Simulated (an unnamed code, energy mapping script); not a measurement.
# RbCrBr3 in a distorted perovskite structure: J from the energies of magnetic orders (octahedra turned by 18°)

Aim: the exchange couplings of RbCrBr3 in a distorted perovskite structure from the energies of a few collinear orders, and the ordering temperature that they give.

Calculated with the unnamed code; PBEsol with U = 3.32 eV on Cr d, ortho-atomic projectors; plane waves, U on orthogonalised atomic orbitals unless named otherwise, collinear spin, no spin–orbit coupling.

Report form: the programs' logs are mostly left out.

**1. The starting structure**

Symmetry: P4/mbm, No. 127, tetragonal system. The conventional cell has a = 7.061 Å, b = 7.061 Å, c = 5.250 Å, α = 90.00°, β = 90.00°, γ = 90.00°. Nearest to Rb lie 8 Br at 3.12 to 3.53 Å. Cr has 6 Br at 2.62 Å nearest. Br has 2 Cr at 2.62 Å and 4 Rb at 3.53 Å nearest. Nearest to Br lie 2 Cr at 2.62 Å and 2 Rb at 3.12 Å. perovskite prototype, lattice guessed from radii. Farther neighbours and most contacts between anions are not listed.

This cell was built for the study (perovskite prototype, lattice guessed from radii), not taken from an experiment; the compound need not form in this structure.

The parent cell was relaxed beforehand in the unnamed code under PBEsol with U = 3.15 eV on Cr d, ortho-atomic projectors, from parallel moments.

This cell differs from the relaxed one by: octahedra turned by 18°. The bonds from the magnetic cation to the anions keep their length, so the cell shrinks in the plane.

The U corrects the self-interaction that lets semilocal functionals spread d and f electrons too far. Its value here is typed, not computed.

**2. One set of occupation matrices for all orders**

A corrected shell can settle in several orbital fillings. One parallel run, with an occupation width a fifth wider than the orders use, therefore is to supply the occupation matrices. All orders start from them.

Input file input.yaml:

```yaml
crystal:
  lattice:
    - [4.9926566537, 4.9926566537, 0.0]
    - [-4.9926566537, 4.9926566537, 0.0]
    - [0.0, 0.0, 5.24958987]
  atoms:
    - { symbol: Rb, position: [0.0, 0.5, 0.5] }
    - { symbol: Rb, position: [0.5, 0.0, 0.5] }
    - { symbol: Cr, position: [0.0, 0.0, 0.0], spin: 3.0 }
    - { symbol: Cr, position: [0.5, 0.5, 0.0], spin: 3.0 }
    - { symbol: Br, position: [0.0, 0.0, 0.5] }
    - { symbol: Br, position: [0.5, 0.5, 0.5] }
    - { symbol: Br, position: [0.331229924, 0.168770076, 0.0] }
    - { symbol: Br, position: [0.668770076, 0.831229924, 0.0] }
    - { symbol: Br, position: [0.168770076, 0.668770076, 0.0] }
    - { symbol: Br, position: [0.831229924, 0.331229924, 0.0] }
magnetization:
  spin_polarized: true
kpoints:
  mp_grid: { grid: [5, 5, 7] }
hamiltonian:
  xc: pbesol
  hubbard:
    sites: [{ species: Cr, l: d, u_eff: 3.32 }]
    projectors: ortho-atomic
scf:
  occupations: { method: fermi_dirac, width: 0.06 }
output:
  eigenvalues: true
```

The run is started by

```
$ dft run input.yaml --threads 4 --pin off --max-ram 8192MiB --backend cpu --events-out ev --progress --plain --runs-dir out
```

It took 2.4 min on 4 threads of Arm Neoverse V2, shared host; peak memory 2.6 GiB.

Numbers from this step:

* final state: ferromagnetic
* electrons in the corrected shells: 4.758, 4.758 e
* largest moment: 3.717 μB

**3. Parallel start in cell A (10 atoms)**

The parallel order is the zero of energy for this cell and mesh.

This run holds the same structure in another cell (a 7.061 → 5.250 Å, c 5.250 → 7.061 Å).

Input file input.yaml:

```yaml
crystal:
  lattice:
    - [0.0, 0.0, 5.24958987]
    - [4.9926566537, 4.9926566537, 0.0]
    - [-4.9926566537, 4.9926566537, 0.0]
  atoms:
    - { symbol: Rb, position: [0.5, 0.0, 0.5] }
    - { symbol: Rb, position: [0.5, 0.5, 0.0] }
    - { symbol: Cr, position: [0.0, 0.0, 0.0], spin: 3.0 }
    - { symbol: Cr, position: [0.0, 0.5, 0.5], spin: 3.0 }
    - { symbol: Br, position: [0.5, 0.0, 0.0] }
    - { symbol: Br, position: [0.5, 0.5, 0.5] }
    - { symbol: Br, position: [0.0, 0.331229924, 0.168770076] }
    - { symbol: Br, position: [0.0, 0.668770076, 0.831229924] }
    - { symbol: Br, position: [0.0, 0.168770076, 0.668770076] }
    - { symbol: Br, position: [0.0, 0.831229924, 0.331229924] }
magnetization:
  spin_polarized: true
kpoints:
  mp_grid: { grid: [7, 5, 5] }
hamiltonian:
  xc: pbesol
  hubbard:
    sites:
      - { species: Cr, l: d, u_eff: 3.32 }
      - { site: 2, l: d, u_eff: 3.32, starting_ns: [{ spin: up, occupation_matrix: cr3_major }, { spin: down, occupation_matrix: cr3_minor }] }
      - { site: 3, l: d, u_eff: 3.32, starting_ns: [{ spin: up, occupation_matrix: cr4_major }, { spin: down, occupation_matrix: cr4_minor }] }
    projectors: ortho-atomic
    occupation_matrices:
      cr3_major:
        matrix:
          - [0.725, 0.0, 0.0, 0.0, 0.0]
          - [0.0, 0.995, 0.0, 0.0, 0.0]
          - [0.0, 0.0, 0.995, 0.0, 0.0]
          - [0.0, 0.0, 0.0, 0.818, 0.135]
          - [0.0, 0.0, 0.0, 0.135, 0.886]
      cr3_minor:
        matrix:
          - [0.112, 0.0, 0.0, 0.0, 0.0]
          - [0.0, 0.037, 0.0, 0.0, 0.0]
          - [0.0, 0.0, 0.037, 0.0, 0.0]
          - [0.0, 0.0, 0.0, 0.095, -0.036]
          - [0.0, 0.0, 0.0, -0.036, 0.058]
      cr4_major:
        matrix:
          - [0.725, 0.0, 0.0, 0.0, 0.0]
          - [0.0, 0.995, 0.0, 0.0, 0.0]
          - [0.0, 0.0, 0.995, 0.0, 0.0]
          - [0.0, 0.0, 0.0, 0.818, -0.135]
          - [0.0, 0.0, 0.0, -0.135, 0.886]
      cr4_minor:
        matrix:
          - [0.112, 0.0, 0.0, 0.0, 0.0]
          - [0.0, 0.037, 0.0, 0.0, 0.0]
          - [0.0, 0.0, 0.037, 0.0, 0.0]
          - [0.0, 0.0, 0.0, 0.095, 0.036]
          - [0.0, 0.0, 0.0, 0.036, 0.058]
scf:
  occupations: { method: fermi_dirac, width: 0.05 }
output:
  eigenvalues: true
```

Elapsed: 15 s, on 4 threads; peak memory 1.1 GiB.

Spin moment in the sphere by atom:

```
atom  spin moment in the sphere (μB)
 Rb1                            0.00
 Rb2                            0.00
 Cr3                            3.72
 Cr4                            3.72
 Br5                           -0.05
 Br6                           -0.05
 Br7                           -0.07
 Br8                           -0.07
 Br9                           -0.07
Br10                           -0.07
```

The run ends ferromagnetic.

**4. Compensated +− start in cell A (10 atoms)**

This order reverses 4 of the 4 neighbours at 4.99 Å, counted for an average magnetic atom.

input.yaml, as its differences from that of step 3:

```diff
@@ -9,3 +9,3 @@
     - { symbol: Cr, position: [0.0, 0.0, 0.0], spin: 3.0 }
-    - { symbol: Cr, position: [0.0, 0.5, 0.5], spin: 3.0 }
+    - { symbol: Cr, position: [0.0, 0.5, 0.5], spin: -3.0 }
     - { symbol: Br, position: [0.5, 0.0, 0.0] }
@@ -26,3 +26,3 @@
       - { site: 2, l: d, u_eff: 3.32, starting_ns: [{ spin: up, occupation_matrix: cr3_major }, { spin: down, occupation_matrix: cr3_minor }] }
-      - { site: 3, l: d, u_eff: 3.32, starting_ns: [{ spin: up, occupation_matrix: cr4_major }, { spin: down, occupation_matrix: cr4_minor }] }
+      - { site: 3, l: d, u_eff: 3.32, starting_ns: [{ spin: up, occupation_matrix: cr4_minor }, { spin: down, occupation_matrix: cr4_major }] }
     projectors: ortho-atomic
```

Elapsed: 23 s, on 4 threads; peak memory 1.2 GiB; 90 s of CPU time.

Spin moment in the sphere by atom:

```csv
atom,spin moment in the sphere (μB)
Rb1,0.00
Rb2,0.00
Cr3,3.49
Cr4,-3.79
Br5,-0.01
Br6,0.04
Br7,-0.02
Br8,-0.02
Br9,-0.02
Br10,-0.02
```

The run ends ferrimagnetic, 176.92 meV a magnetic atom above the parallel order of its cell, a difference that unlike orbital or electronic states can set, not exchange alone (energies taken at zero occupation width, not the printed F).

**5. Mapping onto a Heisenberg model**

Each energy difference is a sum of couplings weighted by the pairs that the order reverses. A few near shells are fitted to the differences by least squares. Energies are those extrapolated to zero occupation width, not the free energies F.

The orders that converged (zero: parallel moments in the same cell):

```
         order  atoms  energy (meV a magnetic atom)  moments (μB)  moments kept as typed  opposed neighbours at 4.99 Å
      parallel     10                          0.00          3.72                    yes                             0
compensated +−     10                        176.92  3.49 to 3.79                    yes                             4
```

Couplings from the energies, with E = −Σ J e·e over ordered pairs:

```
 pair  distance (Å)  neighbours  J (meV)
Cr–Cr          4.99           4     22.1
```

**6. What came out**

```
couplings : not to be trusted
```

Between the runs the occupations of the corrected shell change by more than 0.2 electrons in one orbital, or the parallel runs differ in their moments. Whether a run was caught in another orbital state or the shell answers to the reversal itself, the energy differences hold more than the exchange of fixed moments, so a Heisenberg reading is in doubt. The cell was built from a prototype and relaxed before the change was imposed without further relaxation; a distortion that needs a larger cell, or another structure that the compound may prefer, is not captured.

[Logs and program files are shortened in this print: banners, set-up blocks, solver, clock and traceback lines can be left out without a mark of their own.]

[Logs are printed without paths, hosts, clocks, repeated set-up lines and the standing remarks that a program may print on its own settings, such as how far it seeks lower states.]

[Hosts, paths, dates, database ids (printed as entryN), source tags and the programs' standing remarks are cut or masked in the printed files.]

[Where a cell is said to come from a database of computed structures, the database is the Materials Project.]
